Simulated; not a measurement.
# A thicker film of AlP (110) from two thinner ones

In a field along its normal an insulating film takes a dipole p. Written as a length, p/(ε₀AE), it should grow by 1 − 1/ε for each ångström added.

Set-up. Plane waves with PAW datasets (the program's set soft_2), PBE; zincblende films relaxed at a bulk in-plane lattice constant near the measured one, then held in weak fields of both signs with a dipole correction (A is the cell's area, E the outer field).

```
     run  distance between the outer atoms (Å)  p/(ε₀AE) (Å)
 5 units                                 8.206         9.401
 8 units                                14.096        14.571
12 units                                21.926             ?
```

**Question.** What value belongs in the row marked “?”, and how far can the other rows tell?

Two rows fix a line: slope = (14.571 − 9.401) / (14.096 − 8.206) = 0.8778, intercept 2.1977. That slope means ε = 1/(1 − 0.8778) = 8.18. At 21.926 it gives 0.8778 × 21.926 + 2.1977 = 21.444 Å, beyond the rows fitted. Rounding of the rows alone allows about ±0.003 Å there; two rows can't show whether the line holds.

The run itself gives 21.441 Å: a miss of −0.003 Å, or 0.0 % of the value. The length is met to within 1 %, though ε is more sensitive than the length: the two thickest films give ε = 8.16.

Caveats: This is the electronic response alone. A unit is one step of the cut along the normal (a plane, a pair of planes or a cell), and the layers relax along it, away from their bulk spacing where the functional's lattice constant differs from the one held.

Measured cost of this study's runs, whether or not they are used above (AlP), all on 4 threads of Arm Neoverse V2, shared host:

| run | level | atoms | k-mesh | cutoff | runs | wall time |
| --- | --- | --- | --- | --- | --- | --- |
| relaxation of atoms | PBE | 10 | 8×6×1 | 420 eV | 3 | 21 to 42 s each |
| SCF | PBE | 10 | 8×6×1 | 420 eV | 3 | 11 to 12 s each |
| relaxation of atoms | PBE | 16 | 8×6×1 | 420 eV | 1 | 86 s |
| SCF | PBE | 16 | 8×6×1 | 420 eV | 3 | 23 to 26 s each |
| relaxation of atoms | PBE | 24 | 8×6×1 | 420 eV | 3 | 100 s to 3.3 min each |
| SCF and DOS | PBE | 24 | 8×6×1 | 420 eV | 1 | 51 s |
| SCF | PBE | 24 | 8×6×1 | 420 eV | 2 | 56 s each |
| SCF and bands | PBE | 2 | 10×10×10 | 420 eV | 1 | 1.1 s |
| align-bands (post-processing) | PBE | 24 | – | – | 2 | 0.05 to 0.06 s each |
| SCF | HSE06 | 2 | 6×6×6 | 420 eV | 1 | 3.4 s |

[Logs are printed without paths, hosts, clocks, repeated set-up lines and the standing remarks that a program may print on its own settings, such as how far it seeks lower states.]
